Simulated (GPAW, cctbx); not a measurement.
# What do these deviations say about the bonding?

(GaAs)2(AlAs)2, P-4m2 (no. 115), a = 4.0677 Å, b = 4.0677 Å, c = 11.4934 Å, α = 90.00°, β = 90.00°, γ = 90.00°.

| atom | mult. | x | y | z |
| --- | --- | --- | --- | --- |
| As1 | 1 | 0 | 0 | 0 |
| As2 | 2 | 1/2 | 1/2 | 0.2519 |
| As3 | 1 | 0 | 0 | 1/2 |
| Ga1 | 2 | 1/2 | 0 | 0.8745 |
| Al1 | 2 | 1/2 | 0 | 0.3755 |

The cell is a (GaAs)2(AlAs)2 superlattice along [001] of the zinc-blende type, started at the mean lattice constant and relaxed freely, with no substrate.

Absolute values of the static structure factors of the conventional cell from DFT (PBE, GPAW) against free spherical atoms, in electrons:

```
hkl   d (Å)  free atoms  crystal
001  11.493       24.36    24.35
002   5.747        0.19     0.19
100   4.068        0.00     0.00
101   3.835       24.26    24.24
003   3.831       22.53    22.52
102   3.320      135.03   135.77
110   2.876       38.23    38.63
004   2.873       38.16    38.56
111   2.790       23.34    23.36
103   2.789       22.46    22.49
```

**Question.** Which way does charge move, and which reflections show it best?

Project each element's phase sum on the total phase. |F| rises if density moves to atoms that scatter in phase and falls if it moves to atoms that scatter against it; the rule is for low angles, since changes of shape take over beyond. Where all elements are in phase the terms compete, and the compactness of the donor's and the acceptor's density matters too.

| hkl | As in phase | Ga in phase | Al in phase | change (e) | (%) |
| --- | --- | --- | --- | --- | --- |
| 001 | 0.0 | +1.4 | -1.4 | -0.01 | -0.1 |
| 002 | 0.0 | 0.0 | 0.0 | 0.00 | - |
| 100 | 0.0 | 0.0 | 0.0 | 0.00 | - |
| 101 | 0.0 | +1.4 | -1.4 | -0.02 | -0.1 |
| 003 | -0.1 | +1.4 | -1.4 | -0.01 | -0.1 |
| 102 | +3.4 | +1.1 | +1.1 | +0.74 | +0.5 |
| 110 | +4.0 | -2.0 | -2.0 | +0.40 | +1.1 |
| 004 | +4.0 | -2.0 | -2.0 | +0.40 | +1.0 |

Low-angle reflections that set elements apart and change by more than 0.05 e: 110 and 004 (001, 101 and 003 hardly move and tell little). The signs fit a gain of density on As and a loss on Ga and Al. The best witness is 110, +1.1 %, where As enters with +4.0. The real-space density agrees: Voronoi charges As -0.18, Ga +0.16, Al +0.20 e. The shortest bond, As–Al, has Δρ = +0.14 e/Å³ at its midpoint, a covalent bond charge.

Measured cost of the runs behind these results (AlGaAs2), on shared hosts:

| program | run | level | atoms | k-mesh | cutoff | hardware | wall time |
| --- | --- | --- | --- | --- | --- | --- | --- |
| GPAW | relaxation | PBE | 8 | 6×6×2 | 570 eV | 4 MPI ranks of Arm Neoverse V2 | 55 s |
| GPAW | SCF and density | PBE | 8 | 6×6×3 | 450 eV | 4 MPI ranks of Arm Neoverse V2 | 11 s |
| cctbx | structure factors | – | – | – | – | 1 thread of Arm Neoverse V2 | 0.25 s |

Each time is that of one step. Some steps read the files of earlier runs, which need not all be listed here.

[Outputs are excerpts: Python notices, other lines and further rows are left out; steps that failed or that the build refused (PBEsol, TPSS) are not shown.]

[Logs are printed without paths, hosts, clocks, repeated set-up lines and the standing remarks that a program may print on its own settings, such as how far it seeks lower states.]
